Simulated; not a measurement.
# Metal on semiconductor: SiC/GaN/TiC, part 4 of 4

Aim: where the metal's Fermi level sits in the semiconductor's gap in SiC/GaN/TiC, and what the stack passes. The semiconductor is SiC zinc blende(111), undoped, with its far face capped by hydrogen, and the metal is TiC rock salt(111), with GaN wurtzite(0001) between them (whole bilayers). After relaxation the nearest pair at the metal is Ti–Ga at 2.92 Å, at a slant. The common net has a side of 3.097 Å, which strains the semiconductor by +0.0 %, the layer between by -3.8 % and the metal by +1.1 %, against typed lattice constants near PBE's. The first steps treat the bulk crystals alone.

PBE DFT, plane waves, PAW files (the session's first sound run).

So far, channels of the lower lead: step 5 (the contact's transmission, atomic planes in the barrier 8 …) 0.00926.

## Step 6: The contact's transmission, atomic planes in the barrier 12, gap between the electrodes 18.31 Å

Level of this step: PBE DFT, plane waves, PAW files; ballistic transmission by layer matching between semi-infinite leads.

System of this step: SiC/GaN/TiC. The cell holds 53 atoms: 20 C, 10 Si, 6 N, 6 Ga, 10 Ti and 1 H. Its edges and angles: a = 3.097 Å, b = 3.097 Å, c = 94.246 Å, α = 90.0°, β = 90.0°, γ = 120.0°. Regions: left electrode, 20 atoms (10 C and 10 Si); barrier, 12 atoms (6 N and 6 Ga); right electrode, 20 atoms (10 Ti and 10 C). Vacuum lies along c.

A thicker layer between them.

Contents of input.yaml:

```yaml
crystal:
  lattice:
    - [3.097, 0.0, 0.0]
    - [-1.5485, 2.6820806755, 0.0]
    - [0.0, 0.0, 94.2456694888]
  atoms:
    - { symbol: C, position: [0.66666667, 0.33333333, 0.1602195632] }
    - { symbol: Si, position: [0.0, 0.0, 0.1669266017] }
    - { symbol: C, position: [0.0, 0.0, 0.1870502117] }
    - { symbol: Si, position: [0.33333333, 0.66666667, 0.1937572502] }
    - { symbol: C, position: [0.33333333, 0.66666667, 0.2138808602] }
    - { symbol: Si, position: [0.66666667, 0.33333333, 0.2205878987] }
    - { symbol: C, position: [0.66666667, 0.33333333, 0.2407115087] }
    - { symbol: Si, position: [0.0, 0.0, 0.2474185472] }
    - { symbol: C, position: [0.0, 0.0, 0.2675421572] }
    - { symbol: Si, position: [0.33333333, 0.66666667, 0.2742491957] }
    - { symbol: C, position: [0.33333333, 0.66666667, 0.2943728057] }
    - { symbol: Si, position: [0.66666667, 0.33333333, 0.3010798442] }
    - { symbol: C, position: [0.66666667, 0.33333333, 0.3212034542] }
    - { symbol: Si, position: [0.0, 0.0, 0.3279104927] }
    - { symbol: C, position: [0.0, 0.0, 0.3480341027] }
    - { symbol: Si, position: [0.33333333, 0.66666667, 0.3547411412] }
    - { symbol: C, position: [0.33333333, 0.66666667, 0.3748647512] }
    - { symbol: Si, position: [0.66666667, 0.33333333, 0.3815717897] }
    - { symbol: C, position: [0.66666667, 0.33333333, 0.401870808] }
    - { symbol: Si, position: [0.0, 0.0, 0.40813632] }
    - { symbol: "N", position: [0.0, 0.0, 0.4271553413] }
    - { symbol: Ga, position: [0.33333333, 0.66666667, 0.4353506376] }
    - { symbol: "N", position: [0.33333333, 0.66666667, 0.4555974894] }
    - { symbol: Ga, position: [0.0, 0.0, 0.4637312503] }
    - { symbol: "N", position: [0.0, 0.0, 0.4840183742] }
    - { symbol: Ga, position: [0.33333333, 0.66666667, 0.4921335727] }
    - { symbol: "N", position: [0.33333333, 0.66666667, 0.5124327109] }
    - { symbol: Ga, position: [0.0, 0.0, 0.5205664719] }
    - { symbol: "N", position: [0.0, 0.0, 0.5408535957] }
    - { symbol: Ga, position: [0.33333333, 0.66666667, 0.5489687942] }
    - { symbol: "N", position: [0.33333333, 0.66666667, 0.5692679325] }
    - { symbol: Ga, position: [0.0, 0.0, 0.5779233226] }
    - { symbol: Ti, position: [0.33333333, 0.66666667, 0.6024379152] }
    - { symbol: C, position: [0.66666667, 0.33333333, 0.6137516035] }
    - { symbol: Ti, position: [0.0, 0.0, 0.6272314341] }
    - { symbol: C, position: [0.33333333, 0.66666667, 0.6404208827] }
    - { symbol: Ti, position: [0.66666667, 0.33333333, 0.6536103313] }
    - { symbol: C, position: [0.0, 0.0, 0.6667997799] }
    - { symbol: Ti, position: [0.33333333, 0.66666667, 0.6799892286] }
    - { symbol: C, position: [0.66666667, 0.33333333, 0.6931786772] }
    - { symbol: Ti, position: [0.0, 0.0, 0.7063681258] }
    - { symbol: C, position: [0.33333333, 0.66666667, 0.7195575744] }
    - { symbol: Ti, position: [0.66666667, 0.33333333, 0.732747023] }
    - { symbol: C, position: [0.0, 0.0, 0.7459364716] }
    - { symbol: Ti, position: [0.33333333, 0.66666667, 0.7591259203] }
    - { symbol: C, position: [0.66666667, 0.33333333, 0.7723153689] }
    - { symbol: Ti, position: [0.0, 0.0, 0.7855048175] }
    - { symbol: C, position: [0.33333333, 0.66666667, 0.7986942661] }
    - { symbol: Ti, position: [0.66666667, 0.33333333, 0.8118837147] }
    - { symbol: C, position: [0.0, 0.0, 0.8250731634] }
    - { symbol: Ti, position: [0.33333333, 0.66666667, 0.838262612] }
    - { symbol: C, position: [0.66666667, 0.33333333, 0.8514520606] }
    - { symbol: H, position: [0.66666667, 0.33333333, 0.1485479394] }
kpoints:
  mp_grid: { grid: [12, 12, 1] }
scf:
  occupations: { method: fermi_dirac, width: 0.1 }
  max_iter: 150
hamiltonian:
  xc: pbe
efield:
  axis: 3
  dipole_correction: true
output:
  transmission:
    kmesh: [18, 18]
    e_range: [-2.5, 2.5]
    de: 0.05
    leads: [[8, 10], [42, 44]]
  dos: { projected: true, e_range: [-6, 5], de: 0.05 }
  write_potential: true
  write_density: true
  volumetric_format: npy
```

On the command line:

```sh
> dft run input.yaml --threads 4 --pin off --max-ram 12288MiB --backend cpu --events-out ev --progress --plain --runs-dir out
```

Numbers of over 12 decimals in the logs are rounded to 6 here.

What it wrote:

```text
[...]
Crystal: 53 atoms, lattice volume = 782.843 Å³
Basis set: ecut = 420 eV, 15231 PW (Γ)
Bands: 228, of which v1, the nominal top of the filled ones, is band 175 counted from 1 (174 counted from 0)
Symmetry: 6 space group operations
[...]
k-points: 19 of 144 (time reversal used)
[...]
SCF iter   1: F=—  HF=-61413.330424 eV  |F-HF|=—  |Δ(HF+E_count)|=         —  Δρ=1.04e-2  dr2=2.66e2  ethr=1.77e-3  p=-0.121 e·Å  D=-2.79e-2 V/Å  ΔV_dip=2.63 eV  dr2_dipole=3.52e2  V_vac-E_F(+/−)=6.60/3.97 eV  ⟨swp⟩=7.5  Hψ=21397  notcnv=0  defer=224
[...]
SCF iter  18: F=-61412.588455 eV  HF=-61412.588455 eV  |F-HF|=4.03e-8  |Δ(HF+E_count)|=   1.12e-8  Δρ=8.16e-7  dr2=3.81e-8  ethr=2.87e-11  p=-0.176 e·Å  D=-4.07e-2 V/Å  ΔV_dip=3.84 eV  dr2_dipole=2.66e-9  V_vac-E_F(+/−)=6.70/2.87 eV  ⟨swp⟩=16.6  Hψ=20815  notcnv=0
SCF 1 converged in 18 iterations: F = -61412.588455 eV  dr2 = 3.81e-8
[...]
transmission: 265 of 2627 steps passed
transmission: 529 of 2627 steps passed
[...]
transmission: 2627 of 2627 steps passed
[...]
SCF converged after 18 iterations
Free energy (F): -61412.588455 eV
[...]
Internal energy: -61412.341121 eV  (E = F + TS)
E sigma→0 (E₀):  -61412.464788 eV
Entropy (-TS):   -0.247334 eV (-4.667 meV/atom)
Fermi energy:    7.411406 eV
Dipole field:    D = -0.040669 V/Å  (p = -0.175943 e·Å, saw-weighted, corrected)
Work function:   Φ+ = 6.7007 eV   Φ− = 2.8678 eV
[...]
--- Band table (eV; the first three rows and the last of 19) ---
  k-point 0: bands = [... 171 lower, 7.7530, 7.7530, 8.0081, 8.0081, 8.0792, 8.3251, 8.3251, 8.4465, ... 49 higher]
  k-point 1: bands = [... 171 lower, 7.4880, 7.4962, 7.8523, 7.8627, 7.8834, 8.0595, 8.1442, 8.2478, ... 49 higher]
  k-point 2: bands = [... 171 lower, 6.9655, 7.0415, 7.3949, 7.6249, 7.6910, 8.0339, 8.2231, 8.4038, ... 49 higher]
  k-point 18: bands = [... 171 lower, 5.4010, 6.0490, 6.6761, 7.1946, 7.5476, 9.0472, 9.3340, 9.3780, ... 49 higher]
--- Transmission ---
  basis      : 73 plane waves across, 71 finite elements along
  points     : 37, standing for a mesh of 18 x 18
[...]
channels       : 9.259259e-3 a spin
[...]
slowest decay  : 0.0932 /Å at (0.4444, 0.0000)
[...]
channels       : 4.351852e-1 a spin
[...]
slowest decay  : 0.0649 /Å at (0.5000, 0.0000)
  junction   : crystal 0 to crystal 1, 26.48 to 68.97 Å
    transmission   : 0.000000e0 a spin
[...]
```

The job ended after 9.5 min (4 threads of Arm Neoverse V1, shared host; peak memory 5.9 GiB).

This step gave:

- free energy: -61412.5885 eV
- Fermi energy: 7.411 eV
- potential step in the lower lead: 48.3 meV
- potential step in the upper lead: 22.3 meV
- work function, upper face: 6.701 eV
- work function, lower face: 2.868 eV
- dipole moment: -0.1759 e·Å
- dipole field: -0.04067 V/Å

One spin. The transmission, zone mean by energy, zero at the Fermi level:

| energy (eV) | transmission, zone mean |
| --- | --- |
| -2.450 | 0.0127 |
| -2.400 | 4.8e-4 |
| -2.200 | 4.0e-4 |
| -2.000 | 1.3e-4 |
| -1.800 | 1.9e-5 |
| -1.600 | 4.1e-5 |
| -1.400 | 8.2e-6 |
| -1.200 | 0 |
| -1.000 | 0 |
| -0.800 | 0 |
| -0.600 | 0 |
| -0.400 | 0 |
| -0.200 | 0 |
| 0.000 | 0 |
| 0.200 | 6.8e-7 |
| 0.400 | 2.9e-6 |
| 0.600 | 1.2e-5 |
| 0.800 | 3.7e-5 |
| 1.000 | 1.9e-4 |
| 1.200 | 0.00185 |
| 1.400 | 0.0132 |
| 1.600 | 0.00341 |
| 1.800 | 0.00375 |
| 2.000 | 0.00768 |
| 2.050 | 0.0173 |
| 2.200 | 0.00813 |
| 2.350 | 0.0303 |
| 2.400 | 0.0216 |
| 2.450 | 0.0613 |

One spin. Table of open channels, zone mean by energy, zero at the Fermi level:

| energy (eV) | lower lead | upper lead |
| --- | --- | --- |
| -2.400 | 1.03 | 2.10 |
| -2.200 | 0.75 | 2.06 |
| -2.000 | 0.583 | 1.90 |
| -1.800 | 0.380 | 1.73 |
| -1.600 | 0.213 | 1.53 |
| -1.400 | 0.0463 | 1.31 |
| -1.200 | 0 | 1.17 |
| -1.000 | 0 | 0.981 |
| -0.800 | 0 | 0.852 |
| -0.600 | 0 | 0.685 |
| -0.400 | 0 | 0.537 |
| -0.200 | 0 | 0.333 |
| 0.000 | 0.00926 | 0.435 |
| 0.200 | 0.0278 | 0.444 |
| 0.400 | 0.0648 | 0.574 |
| 0.600 | 0.120 | 0.648 |
| 0.800 | 0.176 | 0.861 |
| 1.000 | 0.213 | 0.910 |
| 1.200 | 0.306 | 1.11 |
| 1.400 | 0.343 | 1.15 |
| 1.600 | 0.398 | 1.15 |
| 1.800 | 0.528 | 1.34 |
| 2.000 | 0.602 | 1.38 |
| 2.200 | 0.639 | 1.64 |
| 2.400 | 0.713 | 1.65 |

Projected DOS an atom over height of the atomic layer and energy from the Fermi level. Layers: H C Si C Si C Si C Si C Si C Si C Si C Si C Si C Si N Ga N Ga N Ga N Ga N Ga N Ga Ti C Ti C Ti C Ti C Ti C Ti C Ti C Ti C Ti C Ti C; projections on atoms miss part of the total, and the computed bands can run out at the top of the range; a column is the mean of 4 neighbouring layers, the last of those left over.

Values in states/eV, 22 rows by 14 columns, each cell a mean:
```
0.09 0.14 0.14 0.11 0.11 0.22 0.16 0.15 0.41 0.26 0.28 0.27 0.23 0.16
0.26 0.30 0.33 0.33 0.32 0.33 0.29 0.34 0.70 0.40 0.36 0.36 0.33 0.22
0.26 0.33 0.31 0.27 0.33 0.30 0.29 0.35 0.90 1.78 1.77 1.69 1.98 0.68
0.18 0.26 0.29 0.34 0.30 0.29 0.40 0.30 0.72 0.92 0.92 0.93 0.84 0.23
0.16 0.15 0.15 0.17 0.26 0.30 0.31 0.12 1.18 1.35 1.41 1.40 1.37 0.34
0.10 0.15 0.15 0.16 0.18 0.42 0.34 0.07 0.93 0.76 0.74 0.83 0.64 0.30
0.05 0.09 0.09 0.10 0.15 0.29 0.14 0.05 0.57 0.58 0.55 0.53 0.45 0.37
0.03 0.08 0.08 0.09 0.11 0.20 0.05 0.06 0.66 0.40 0.39 0.41 0.30 0.36
0.01 0.04 0.04 0.05 0.08 0.09 0.02 0.03 0.51 0.25 0.29 0.30 0.20 0.52
0.00 0.01 0.01 0.02 0.04 0.05 0.02 0.02 0.33 0.14 0.15 0.19 0.40 1.76
0.00 0.00 0.00 0.01 0.03 0.02 0.00 0.01 0.28 0.20 0.18 0.15 0.21 0.84
0.00 0.00 0.00 0.00 0.00 0.00 0.00 0.07 0.19 0.24 0.25 0.26 0.34 1.37
0.04 0.01 0.01 0.00 0.00 0.00 0.01 0.27 0.62 0.40 0.41 0.40 0.43 0.68
0.18 0.21 0.20 0.11 0.02 0.00 0.03 0.29 0.40 0.71 0.69 0.66 0.65 0.80
0.31 0.38 0.35 0.31 0.10 0.01 0.15 0.47 0.50 1.24 1.21 1.19 1.04 0.62
0.44 0.54 0.51 0.48 0.26 0.06 0.35 0.47 1.16 1.15 1.17 1.19 1.16 0.56
0.46 0.51 0.53 0.54 0.45 0.21 0.51 0.65 0.58 0.54 0.54 0.56 0.62 0.23
0.50 0.51 0.52 0.53 0.56 0.37 0.69 0.70 0.50 0.58 0.57 0.57 0.61 0.11
0.44 0.57 0.58 0.57 0.56 0.53 0.70 0.43 0.42 0.47 0.50 0.51 0.46 0.07
0.39 0.48 0.47 0.50 0.57 0.66 0.60 0.39 0.33 0.27 0.25 0.27 0.24 0.04
0.34 0.38 0.37 0.41 0.50 0.60 0.40 0.33 0.18 0.14 0.13 0.14 0.10 0.02
0.35 0.34 0.36 0.35 0.41 0.54 0.34 0.25 0.08 0.04 0.03 0.03 0.01 0.00
```
Columns: height of the atomic layer (Å) from 15.6 to 80.2 (not evenly spaced); rows upwards: energy from the Fermi level (eV) from -6 to 5.

The semiconductor's channels close between -1.40 and +0.00 eV. In the worse lead the potential repeats within 48 meV, which the program flags as too much for a lead, so a field runs through the lead, as a polar stacking gives, or the lead is short.

## Step 7: Outcome

```yaml
valence_edge_of_the_semiconductor_lead_against_the_fermi_level_8_planes: -1.40 eV
conduction_edge_of_the_semiconductor_lead_against_the_fermi_level_8_planes: +0.00 eV
valence_edge_of_the_semiconductor_lead_against_the_fermi_level_12_planes: -1.40 eV
conduction_edge_of_the_semiconductor_lead_against_the_fermi_level_12_planes: +0.00 eV
```

The metal's Fermi level lies at the conduction edge of the semiconductor (edges at -1.40 and +0.00 eV), so no Schottky barrier is left for electrons in the semiconductor, and the layer between limits the current. The edges are read from the typed mesh and energy grid, to 0.05 eV at best; the semiconductor's potential still steps by 49 meV a period, so they depend on where the lead is cut. Adding 4 atomic planes to the layer under the metal moves the conduction edge by +0.00 eV, about one grid step or less. The semiconductor is undoped and only a few nanometres thick, with its far face capped by hydrogen. A semilocal functional narrows gaps, and the two barriers add up to the gap, so their sum is too small. No spin-orbit coupling, phonons, disorder or image charges enter; the interfaces are ordered, one cell wide and lattice-matched by strain. Semilocal gaps are too small, which can bring a band edge of the barrier nearer to the Fermi level than it is.

[Logs are printed without paths, hosts, clocks, repeated set-up lines and the standing remarks that a program may print on its own settings, such as how far it seeks lower states.]

[Hosts, paths, dates, database ids (printed as entryN), source tags and the programs' standing remarks are cut or masked in the printed files.]
